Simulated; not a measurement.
# Se on W(100): change of the work function, part 3 of 4

Aim: the work function of W(100) at several coverages of Se (hollow site), and the dipole that each adsorbate carries.

Plane-wave DFT, r2SCAN, built-in PAW (the session's first sound run).

So far, work function, upper face (eV): step 2 (the clean slab) 4.10; step 3 (21 atoms, coverage 0.25 ML, cell 2x2) 4.52.

**4. Adsorbate added, k-mesh 5×5×1, coverage 0.5 ML**

System of this step: W10Se (Se/W(100)). The cell holds 22 atoms: 20 W and 2 Se. Its edges and angles: a = 6.320 Å, b = 6.320 Å, c = 26.115 Å, α = 90.0°, β = 90.0°, γ = 90.0°. Vacuum lies along c.

Another coverage, to see how the dipoles act on each other as their distance changes.

Input file input.yaml:

```yaml
crystal:
  lattice:
    - [6.32, 0.0, 0.0]
    - [0.0, 6.32, 0.0]
    - [0.0, 0.0, 26.1150939898]
  atoms:
    - { symbol: W, position: [0.0, 0.0, 0.3446282829] }
    - { symbol: W, position: [0.25, 0.25, 0.4051296925] }
    - { symbol: W, position: [0.0, 0.0, 0.4647274005] }
    - { symbol: W, position: [0.25, 0.25, 0.5274257794] }
    - { symbol: W, position: [0.0, 0.0, 0.580975503] }
    - { symbol: W, position: [0.0, 0.5, 0.3446282829] }
    - { symbol: W, position: [0.25, 0.75, 0.4051296925] }
    - { symbol: W, position: [0.0, 0.5, 0.4647274005] }
    - { symbol: W, position: [0.25, 0.75, 0.5274257794] }
    - { symbol: W, position: [0.0, 0.5, 0.580975503] }
    - { symbol: W, position: [0.5, 0.0, 0.3446282829] }
    - { symbol: W, position: [0.75, 0.25, 0.4051296925] }
    - { symbol: W, position: [0.5, 0.0, 0.4647274005] }
    - { symbol: W, position: [0.75, 0.25, 0.5274257794] }
    - { symbol: W, position: [0.5, 0.0, 0.580975503] }
    - { symbol: W, position: [0.5, 0.5, 0.3446282829] }
    - { symbol: W, position: [0.75, 0.75, 0.4051296925] }
    - { symbol: W, position: [0.5, 0.5, 0.4647274005] }
    - { symbol: W, position: [0.75, 0.75, 0.5274257794] }
    - { symbol: W, position: [0.5, 0.5, 0.580975503] }
    - { symbol: Se, position: [0.25, 0.25, 0.6553717171] }
    - { symbol: Se, position: [0.75, 0.75, 0.6553717171] }
kpoints:
  mp_grid: { grid: [5, 5, 1] }
hamiltonian:
  xc: r2scan
scf:
  occupations: { method: fermi_dirac, width: 0.1 }
  convergence: { dr2_threshold: 1.0e-08 }
efield:
  axis: 3
  dipole_correction: true
  ramp_position: 0.97
  ramp_width: 0.06
relax:
  f_tol: 0.02
  max_steps: 60
  constraints: [{ sites: [0, 1, 5, 6, 10, 11, 15, 16] }]
output:
  bader: true
  dos: { projected: true, e_range: [-8, 4] }
  write_potential: true
  write_density: true
  volumetric_format: npy
```

On the command line:

```console
dft run input.yaml --threads 4 --pin off --max-ram 12288MiB --backend cpu --events-out ev --progress --plain --runs-dir out
```

Numbers of over 12 decimals in the logs are rounded to 6 here.

Log:

```text
[...]
Crystal: 22 atoms, lattice volume = 1043.100 Å³
Basis set: ecut = 500 eV, 26571 PW (Γ), exchange–correlation on 192×192×768 points (64 copies of the dense FFT grid, shifted against one another)
Bands: 188, of which v1, the nominal top of the filled ones, is band 156 counted from 1 (155 counted from 0)
Symmetry: 16 space group operations
[...]
k-points: 6 of 25
[...]
SCF iter   1: F=—  HF=-218885.693765 eV  |F-HF|=—  |Δ(HF+E_count)|=         —  Δρ=7.55e-3  dr2=5.95e0  dr2_τ=9.85e-1  ethr=1.77e-3  p=-0.147 e·Å  D=-2.55e-2 V/Å  ΔV_dip=0.67 eV  dr2_dipole=2.76e0  V_vac-E_F(+/−)=5.14/4.47 eV  ⟨swp⟩=11.0  Hψ=5824  notcnv=0
[...]
SCF iter  11: F=-218885.865375 eV  HF=-218885.865375 eV  |F-HF|=7.28e-10  |Δ(HF+E_count)|=   1.35e-8  Δρ=5.53e-7  dr2=6.89e-9  dr2_τ=5.26e-10  ethr=3.21e-12  p=-0.235 e·Å  D=-4.07e-2 V/Å  ΔV_dip=1.06 eV  dr2_dipole=2.26e-10  V_vac-E_F(+/−)=5.29/4.23 eV  ⟨swp⟩=12.5  Hψ=9090  notcnv=0
SCF 1 converged in 11 iterations: F = -218885.865375 eV  dr2 = 6.89e-9
[...]
relax step   1: F+E_penalty+E_count = -218885.86537522 eV  Δ(F+E_penalty+E_count) = +0.000e0 eV  max|allowed force component| = 2.179e0 eV/Å  Δτ_max = 0.0000 Å  (11 SCF iters, accepted)
[...]
SCF iter   1: F=—  HF=-218884.663879 eV  |F-HF|=—  |Δ(HF+E_count)|=         —  Δρ=9.45e-3  dr2=1.45e1  dr2_τ=8.64e0  ethr=3.10e-3  p=-0.235 e·Å  D=-4.07e-2 V/Å  ΔV_dip=1.06 eV  dr2_dipole=6.58e0  V_vac-E_F(+/−)=5.21/4.15 eV  ⟨swp⟩=6.2  Hψ=2976  notcnv=0  defer=4
[...]
SCF iter  11: F=-218886.856375 eV  HF=-218886.856375 eV  |F-HF|=2.62e-9  |Δ(HF+E_count)|=   1.77e-8  Δρ=4.60e-7  dr2=5.41e-9  dr2_τ=4.55e-10  ethr=3.21e-12  p=-0.102 e·Å  D=-1.76e-2 V/Å  ΔV_dip=0.46 eV  dr2_dipole=2.13e-10  V_vac-E_F(+/−)=4.69/4.23 eV  ⟨swp⟩=14.8  Hψ=8513  notcnv=0
SCF 2 converged in 11 iterations: F = -218886.856375 eV  dr2 = 5.41e-9
relax step   2: F+E_penalty+E_count = -218886.85637496 eV  Δ(F+E_penalty+E_count) = -9.910e-1 eV  max|allowed force component| = 9.292e-1 eV/Å  Δτ_max = 0.1921 Å  (11 SCF iters, accepted)
[...]
SCF iter  10: F=-218887.136186 eV  HF=-218887.136186 eV  |F-HF|=5.30e-9  |Δ(HF+E_count)|=   1.43e-8  Δρ=4.63e-7  dr2=4.28e-9  dr2_τ=7.15e-10  ethr=3.21e-12  p=0.005 e·Å  D=9.30e-4 V/Å  ΔV_dip=-0.02 eV  dr2_dipole=5.12e-10  V_vac-E_F(+/−)=4.22/4.24 eV  ⟨swp⟩=14.0  Hψ=8577  notcnv=0
SCF 3 converged in 10 iterations: F = -218887.136186 eV  dr2 = 4.28e-9
relax step   3: F+E_penalty+E_count = -218887.13618582 eV  Δ(F+E_penalty+E_count) = -2.798e-1 eV  max|allowed force component| = 3.263e-1 eV/Å  Δτ_max = 0.1949 Å  (10 SCF iters, accepted)
[...]
relax step   4: F+E_penalty+E_count = -218887.17737295 eV  Δ(F+E_penalty+E_count) = -4.119e-2 eV  max|allowed force component| = 8.558e-2 eV/Å  Δτ_max = 0.1163 Å  (10 SCF iters, accepted)
[...]
relax step   5: F+E_penalty+E_count = -218887.18177058 eV  Δ(F+E_penalty+E_count) = -4.398e-3 eV  max|allowed force component| = 5.700e-2 eV/Å  Δτ_max = 0.0383 Å  (10 SCF iters, accepted)
SCF iter   1: F=—  HF=-218887.166847 eV  |F-HF|=—  |Δ(HF+E_count)|=         —  Δρ=5.09e-4  dr2=2.02e-2  dr2_τ=4.84e-2  ethr=4.20e-5  p=0.042 e·Å  D=7.23e-3 V/Å  ΔV_dip=-0.19 eV  dr2_dipole=6.31e-3  V_vac-E_F(+/−)=4.06/4.25 eV  ⟨swp⟩=2.0  Hψ=1911  notcnv=0
[...]
SCF iter   8: F=-218887.182918 eV  HF=-218887.182918 eV  |F-HF|=3.70e-9  |Δ(HF+E_count)|=   4.89e-9  Δρ=4.32e-7  dr2=3.17e-9  dr2_τ=2.82e-10  ethr=3.21e-12  p=0.043 e·Å  D=7.50e-3 V/Å  ΔV_dip=-0.20 eV  dr2_dipole=9.95e-10  V_vac-E_F(+/−)=4.06/4.25 eV  ⟨swp⟩=10.0  Hψ=8799  notcnv=0
SCF 6 converged in 8 iterations: F = -218887.182918 eV  dr2 = 3.17e-9
relax step   6: F+E_penalty+E_count = -218887.18291826 eV  Δ(F+E_penalty+E_count) = -1.148e-3 eV  max|allowed force component| = 9.952e-3 eV/Å  Δτ_max = 0.0109 Å  (8 SCF iters, accepted)
[...]
SCF iter   2: F=-218887.182918 eV  HF=-218887.182918 eV  |F-HF|=2.91e-10  |Δ(HF+E_count)|=   4.07e-9  Δρ=2.54e-7  dr2=1.85e-9  dr2_τ=1.54e-10  ethr=1.01e-12  p=0.043 e·Å  D=7.50e-3 V/Å  ΔV_dip=-0.20 eV  dr2_dipole=3.53e-10  V_vac-E_F(+/−)=4.06/4.25 eV  ⟨swp⟩=10.0  Hψ=7131  notcnv=0
SCF 7 converged in 2 iterations: F = -218887.182918 eV  dr2 = 1.85e-9
[...]
SCF converged after 2 iterations
Free energy (F): -218887.182918 eV
[...]
Internal energy: -218886.542958 eV  (E = F + TS)
E sigma→0 (E₀):  -218886.862938 eV
Entropy (-TS):   -0.639960 eV (-29.089 meV/atom)
Fermi energy:    4.613424 eV
Dipole field:    D = 0.007492 V/Å  (p = 0.043190 e·Å, saw-weighted, corrected)
Work function:   Φ+ = 4.0564 eV   Φ− = 4.2521 eV
[...]
--- Forces (eV/Å), atoms counted from 1 ---
  atom   1  W      0.00000000    -0.00000000     1.62376403
  atom   2  W     -0.00000000    -0.00000000    -1.65124828
  atom   3  W     -0.00000000    -0.00000000    -0.00123918
  atom   4  W      0.00000000    -0.00000000     0.00996001
  atom   5  W      0.00000000    -0.00000000    -0.00785400
  atom   6  W      0.00000000    -0.00000000     1.62376403
  atom   7  W     -0.00000000    -0.00000000    -1.58973974
  atom   8  W     -0.00000000    -0.00000000    -0.00123918
  atom   9  W     -0.00000000    -0.00000000    -0.00016783
  atom  10  W     -0.00000000    -0.00000000    -0.00785400
  atom  11  W      0.00000000    -0.00000000     1.62376403
  atom  12  W     -0.00000000    -0.00000000    -1.58973974
  atom  13  W     -0.00000000    -0.00000000    -0.00123918
  atom  14  W     -0.00000000    -0.00000000    -0.00016783
  atom  15  W     -0.00000000    -0.00000000    -0.00785400
  atom  16  W      0.00000000    -0.00000000     1.62376403
  atom  17  W     -0.00000000    -0.00000000    -1.65124828
  atom  18  W     -0.00000000    -0.00000000    -0.00123918
  atom  19  W      0.00000000    -0.00000000     0.00996001
  atom  20  W      0.00000000    -0.00000000    -0.00785400
  atom  21  Se     0.00000000    -0.00000000     0.00189146
  atom  22  Se     0.00000000    -0.00000000     0.00189146
  max |Σ_I F_I| component: 7.46e-5 eV/Å
--- Band table (eV; the first three rows and the last of 6) ---
  k-point 0: bands = [... 152 lower, 4.3895, 4.5315, 4.5450, 4.5450, 4.6141, 4.6141, 4.6463, 5.1870, ... 28 higher]
  k-point 1: bands = [... 152 lower, 4.2279, 4.4566, 4.5694, 4.6632, 4.7141, 4.8396, 4.8523, 5.1198, ... 28 higher]
  k-point 2: bands = [... 152 lower, 3.9258, 4.5948, 4.6072, 4.7880, 4.8059, 4.9980, 5.0659, 5.0815, ... 28 higher]
  k-point 5: bands = [... 152 lower, 4.3040, 4.3203, 4.3615, 4.3698, 4.3721, 4.4783, 4.4795, 4.6927, ... 28 higher]
--- Relaxed structure (6 steps of the walk, 6 accepted, 0 SCFs on fresh bases) ---
  F+E_penalty+E_count = -218887.18291826 eV   max|allowed force component| = 9.952e-3 eV/Å
  atoms:
    - { symbol: W, position: [0.0, 0.0, 0.3446282829] }
    - { symbol: W, position: [0.250000, 0.250000, 0.4051296925] }
    - { symbol: W, position: [2.3955519360609226e-19, 0, 0.465026] }
    - { symbol: W, position: [0.250000, 0.250000, 0.524879] }
    - { symbol: W, position: [1.846631884040704e-18, 0, 0.583276] }
    - { symbol: W, position: [0.0, 0.500000, 0.3446282829] }
    - { symbol: W, position: [0.250000, 0.75, 0.4051296925] }
    - { symbol: W, position: [2.3955519360609216e-19, 0.500000, 0.465026] }
    - { symbol: W, position: [0.250000, 0.75, 0.527120] }
    - { symbol: W, position: [1.8466318840407037e-18, 0.500000, 0.583276] }
    - { symbol: W, position: [0.500000, 0.0, 0.3446282829] }
    - { symbol: W, position: [0.75, 0.250000, 0.4051296925] }
    - { symbol: W, position: [0.500000, 0, 0.465026] }
    - { symbol: W, position: [0.75, 0.250000, 0.527120] }
    - { symbol: W, position: [0.500000, 0, 0.583276] }
    - { symbol: W, position: [0.500000, 0.500000, 0.3446282829] }
    - { symbol: W, position: [0.75, 0.75, 0.4051296925] }
    - { symbol: W, position: [0.500000, 0.500000, 0.465026] }
    - { symbol: W, position: [0.75, 0.75, 0.524879] }
    - { symbol: W, position: [0.500000, 0.500000, 0.583276] }
    - { symbol: Se, position: [0.250000, 0.250000, 0.637151] }
    - { symbol: Se, position: [0.75, 0.75, 0.637151] }
--- Bader charges: 22 sites ---
  site symbol  charge [e]  shift [e]
     0      W     -0.1056     0.0000
     1      W      0.0970     0.0000
     2      W      0.0680     0.0000
     3      W      0.0576     0.0000
     4      W      0.2798     0.0003
     5      W     -0.1056     0.0000
     6      W      0.0705     0.0000
     7      W      0.0681     0.0000
     8      W      0.1460     0.0000
     9      W      0.2798     0.0003
    10      W     -0.1056     0.0000
    11      W      0.0705     0.0000
    12      W      0.0680     0.0000
    13      W      0.1460     0.0000
    14      W      0.2798     0.0003
    15      W     -0.1056     0.0000
    16      W      0.0970     0.0000
    17      W      0.0681     0.0000
    18      W      0.0575     0.0000
    19      W      0.2798     0.0003
    20     Se     -0.8555     0.0007
    21     Se     -0.8555     0.0007
  estimated error of the sums over rays = 1.1e-3 e
```

The job ended after 8.7 min (4 threads of Arm Neoverse V2, shared host; peak memory 6.8 GiB; 34 min of CPU time).

The steps of the relaxation:

| step | energy less that of the first step (eV) | largest force component (eV/Å) |
| --- | --- | --- |
| 1 | 0.0000 | 2.1785 |
| 2 | -0.9910 | 0.9292 |
| 3 | -1.2708 | 0.3263 |
| 4 | -1.3120 | 0.0856 |
| 5 | -1.3164 | 0.0570 |
| 6 | -1.3175 | 0.0100 |

The run keeps the 16 symmetry operations that it works with, so distortions that break them were not tested.

The atoms that moved most (Å):

| atom | dx | dy | dz | length |
| --- | --- | --- | --- | --- |
| Se21 | 0.000 | 0.000 | -0.476 | 0.476 |
| Se22 | 0.000 | 0.000 | -0.476 | 0.476 |
| W4 | 0.000 | 0.000 | -0.067 | 0.067 |
| W19 | 0.000 | 0.000 | -0.067 | 0.067 |
| W20 | 0.000 | 0.000 | 0.060 | 0.060 |
| W5 | 0.000 | 0.000 | 0.060 | 0.060 |
| W15 | 0.000 | 0.000 | 0.060 | 0.060 |
| W10 | 0.000 | 0.000 | 0.060 | 0.060 |

Final coordinates:

```cif
data_structure
_symmetry_space_group_name_H-M 'P 1'
_symmetry_Int_Tables_number 1
_cell_length_a 6.3200
_cell_length_b 6.3200
_cell_length_c 26.1151
_cell_angle_alpha 90.000
_cell_angle_beta 90.000
_cell_angle_gamma 90.000
_cell_volume 1043.10
loop_
_atom_site_label
_atom_site_type_symbol
_atom_site_fract_x
_atom_site_fract_y
_atom_site_fract_z
_atom_site_occupancy
W1 W 0.00000 0.00000 0.34463 1
W2 W 0.25000 0.25000 0.40513 1
W3 W 0.00000 0.00000 0.46503 1
W4 W 0.25000 0.25000 0.52488 1
W5 W 0.00000 0.00000 0.58328 1
W6 W 0.00000 0.50000 0.34463 1
W7 W 0.25000 0.75000 0.40513 1
W8 W 0.00000 0.50000 0.46503 1
W9 W 0.25000 0.75000 0.52712 1
W10 W 0.00000 0.50000 0.58328 1
W11 W 0.50000 0.00000 0.34463 1
W12 W 0.75000 0.25000 0.40513 1
W13 W 0.50000 0.00000 0.46503 1
W14 W 0.75000 0.25000 0.52712 1
W15 W 0.50000 0.00000 0.58328 1
W16 W 0.50000 0.50000 0.34463 1
W17 W 0.75000 0.75000 0.40513 1
W18 W 0.50000 0.50000 0.46503 1
W19 W 0.75000 0.75000 0.52488 1
W20 W 0.50000 0.50000 0.58328 1
Se21 Se 0.25000 0.25000 0.63715 1
Se22 Se 0.75000 0.75000 0.63715 1
```

This step gave:

```
energy at zero smearing        : -218886.8629 eV
work function, upper face      : 4.056 eV
work function, lower face      : 4.252 eV
dipole along the normal        : 0.04319 e·Å
step between the vacuum levels : -0.1957 eV
```

The density of states has structure finer than the step of the table below, so its rows give means over 0.5 eV, whole bins alone (the curve runs from -8 to 1.98 eV). Peaks (eV: height): -5.86: 63.9, -3.31: 63.0, -3.19: 51.7, -2.50: 47.0, -0.78: 39.0, 0.66: 40.7, 1.86: 36.4.

Density of states against energy, zero at the Fermi level; means over each step:

| energy (eV) | density of states (states/eV a cell) |
| --- | --- |
| -7.5 | 2.32 |
| -7.0 | 5.91 |
| -6.5 | 7.41 |
| -6.0 | 15.1 |
| -5.5 | 14.8 |
| -5.0 | 16.0 |
| -4.5 | 19.3 |
| -4.0 | 13.4 |
| -3.5 | 21.6 |
| -3.0 | 26.5 |
| -2.5 | 25.4 |
| -2.0 | 21.7 |
| -1.5 | 17.1 |
| -1.0 | 15.3 |
| -0.5 | 16.2 |
| 0.0 | 20.3 |
| 0.5 | 17.5 |
| 1.0 | 16.7 |
| 1.5 | 21.0 |

Projected DOS per atom over height of the atomic layer and energy from the Fermi level. Layers: W4 W4 W4 W4 W4 Se2 from below.

Values in states/eV, 22 rows by 6 columns, each cell a mean:
```
1.55 1.10 1.14 1.02 0.73 0.21
1.41 0.69 0.88 0.73 0.91 0.15
1.05 0.49 0.70 0.42 0.85 0.20
1.14 0.39 0.56 0.35 1.16 0.38
2.27 0.38 0.57 0.28 1.11 0.38
1.86 0.47 0.36 0.39 0.88 0.20
0.85 0.58 0.22 0.62 1.40 0.14
1.00 0.66 0.57 0.61 0.73 0.15
1.23 1.01 1.06 0.88 0.99 0.16
1.30 1.10 1.14 0.97 0.95 0.25
1.21 1.27 1.30 1.25 1.01 0.46
0.87 1.55 1.36 1.94 1.33 0.62
0.39 0.86 0.88 1.13 0.61 0.47
0.92 1.30 0.82 0.69 0.47 0.32
0.81 0.91 0.92 0.64 0.46 0.86
0.26 0.68 0.94 0.77 0.81 2.39
0.29 0.68 0.94 0.78 0.49 1.02
0.23 0.56 0.75 0.71 0.57 1.07
0.10 0.28 0.38 0.42 0.48 0.90
0.11 0.22 0.20 0.30 0.37 0.56
0.10 0.18 0.17 0.22 0.14 0.19
0.01 0.04 0.07 0.06 0.02 0.02
```
Columns: height of the atomic layer (Å) from 9 to 16.6 (not evenly spaced); rows upwards: energy from the Fermi level (eV) from -7.96 to 1.95.

The relaxation took 6 steps and lowered the energy by 1.3 eV; the largest force on the free atoms ends at 0.0100 eV/Å.

The covered face has 4.06 eV, -0.04 eV against the clean one; the bare back face has moved by +0.02 eV, a measure of how thin the slab is.

**5. Adsorbate added, k-mesh 10×10×1, coverage 1 ML**

System of this step: W5Se (Se/W(100)). The cell holds 6 atoms: 5 W and 1 Se. Cell: a = 3.160 Å, b = 3.160 Å, c = 26.115 Å, α = 90.0°, β = 90.0°, γ = 90.0°. Vacuum lies along c.

Another coverage, to see how the dipoles act on each other as their distance changes.

input.yaml, the sections that differ from step 4:

```yaml
crystal:
  lattice:
    - [3.16, 0.0, 0.0]
    - [0.0, 3.16, 0.0]
    - [0.0, 0.0, 26.1150939898]
  atoms:
    - { symbol: W, position: [0.0, 0.0, 0.3446282829] }
    - { symbol: W, position: [0.5, 0.5, 0.4051296925] }
    - { symbol: W, position: [0.0, 0.0, 0.4647274005] }
    - { symbol: W, position: [0.5, 0.5, 0.5274257794] }
    - { symbol: W, position: [0.0, 0.0, 0.580975503] }
    - { symbol: Se, position: [0.5, 0.5, 0.6553717171] }
kpoints:
  mp_grid: { grid: [10, 10, 1] }
relax:
  f_tol: 0.02
  max_steps: 60
  constraints: [{ sites: [0, 1] }]
output:
  bader: true
  write_potential: true
  write_density: true
  volumetric_format: npy
# hamiltonian, scf, efield: as in step 4
```

Log:

```text
[...]
Crystal: 6 atoms, lattice volume = 260.775 Å³
Basis set: ecut = 500 eV, 6603 PW (Γ), exchange–correlation on 96×96×768 points (64 copies of the dense FFT grid, shifted against one another)
Bands: 52, of which v1, the nominal top of the filled ones, is band 43 counted from 1 (42 counted from 0)
Symmetry: 8 space group operations
[...]
- { symbol: Se, position: [0.500000, 0.500000, 0.642508] }
--- Bader charges: 6 sites ---
  site symbol  charge [e]  shift [e]
     0      W     -0.1149     0.0000
     1      W      0.1022     0.0000
     2      W      0.0722     0.0000
     3      W      0.0651     0.0000
     4      W      0.4831     0.0004
     5     Se     -0.6077     0.0004
  estimated error of the sums over rays = 1.0e-3 e
[key lines of the parts left out:]
SCF converged after 2 iterations
Free energy (F): -57461.485432 eV
Fermi energy:    5.039601 eV
Dipole field:    D = -0.014354 V/Å  (p = -0.020685 e·Å, saw-weighted, corrected)
Work function:   Φ+ = 4.6005 eV   Φ− = 4.2257 eV
```

Elapsed: 91 s, on 4 threads; peak memory 1.2 GiB; 5.9 min of CPU time.

Step by step:

| step | energy less that of the first step (eV) | largest force component (eV/Å) |
| --- | --- | --- |
| 1 | 0.0000 | 3.1979 |
| 2 | -0.6956 | 1.1699 |
| 3 | -0.7702 | 0.5906 |
| 4 | -0.7943 | 0.3116 |
| 5 | -0.8082 | 0.0340 |
| 6 | -0.8082 | 0.0055 |

Forces are held to the 8 operations that the run works with; a distortion that breaks them can't arise in this run.

The atoms that moved most (Å):

| atom | dx | dy | dz | length |
| --- | --- | --- | --- | --- |
| Se6 | 0.000 | 0.000 | -0.336 | 0.336 |
| W5 | 0.000 | 0.000 | 0.162 | 0.162 |
| W4 | 0.000 | 0.000 | -0.074 | 0.074 |
| W3 | 0.000 | 0.000 | 0.036 | 0.036 |

Running mean over 1.58 Å of the planar mean; the ramp of the sawtooth is left out. Table of electron's electrostatic potential energy less the Fermi level by z:

z (Å), electron's electrostatic potential energy less the Fermi level (eV) and a bar from the least value:
```
      3.0        4.2 #############################
      3.5        4.2 #############################
      4.0        4.2 #############################
      4.5        4.2 #############################
      5.0        4.2 #############################
      5.5        4.2 #############################
      6.0        4.1 #############################
      6.5        4.0 #############################
      7.0        3.4 ############################
      7.5        1.7 #########################
      8.0       -2.5 ##################
      8.5       -7.8 #########
      9.0      -11.1 ###
      9.5      -11.9 ##
     10.0      -12.1 ##
     10.5      -12.2 #
     11.0      -12.4 #
     11.5      -12.4 #
     12.0      -12.6 #
     12.5      -12.9 
     13.0      -13.0 
     13.5      -12.7 #
     14.0      -12.2 #
     14.5      -12.0 ##
     15.0      -12.4 #
     15.5      -12.8 
     16.0      -10.9 ####
     16.5       -7.5 #########
     17.0       -4.3 ###############
     17.5       -1.0 ####################
     18.0        1.9 #########################
     18.5        3.9 #############################
     19.0        4.4 ##############################
     19.5        4.6 ##############################
     20.0        4.6 ##############################
     20.5        4.6 ##############################
     21.0        4.6 ##############################
     21.5        4.6 ##############################
     22.0        4.6 ##############################
     22.5        4.6 ##############################
     23.0        4.6 ##############################
```

The relaxation took 6 steps and lowered the energy by 0.81 eV; the largest force on the free atoms ends at 0.0055 eV/Å.

The covered face has 4.60 eV, +0.50 eV against the clean one; the bare back face has moved by -0.00 eV, a measure of how thin the slab is.

**6. Work function against coverage**

This step: plane-wave DFT, r2SCAN, built-in PAW; work function against coverage.

The runs are now put side by side.

This step gave:

```
work function of the clean face     : 4.096 eV
largest change of the work function : 0.5040 eV
```

The work function of the covered face by coverage:

| coverage (adsorbates/nm²) | work function of the covered face (eV) |
| --- | --- |
| 0.00 | 4.10 |
| 2.50 | 4.52 |
| 5.01 | 4.06 |
| 10.01 | 4.60 |

The dipole per adsorbate comes from the change of the cell's dipole. Coverage, by row:

| coverage (1/nm²) | coverage (ML) | work function (eV) | change (eV) | dipole per adsorbate, positive end outwards (debye) | mean height of the added atoms over the highest substrate atom (Å) |
| --- | --- | --- | --- | --- | --- |
| 2.504 | 0.25 | 4.525 | 0.4285 | -0.486 | 1.713 |
| 5.007 | 0.5 | 4.056 | -0.04005 | 0.033 | 1.407 |
| 10.01 | 1 | 4.601 | 0.504 | -0.135 | 1.444 |

(Part 3 of 4 ends here.)

[Logs are printed without paths, hosts, clocks, repeated set-up lines and the standing remarks that a program may print on its own settings, such as how far it seeks lower states.]

[Hosts, paths, dates, database ids (printed as entryN), source tags and the programs' standing remarks are cut or masked in the printed files.]

[Maps of the electrostatic potential energy from the program leave out the sawtooth potential of an applied field or a dipole correction, so their vacuum need not be flat; planar profiles and work functions include it.]

[The density of states shown here was stored with 400 of the rows of the run's finer table, so its peaks can read low, often by over a quarter, or be missed, and its means over a window can be off by a tenth or more.]
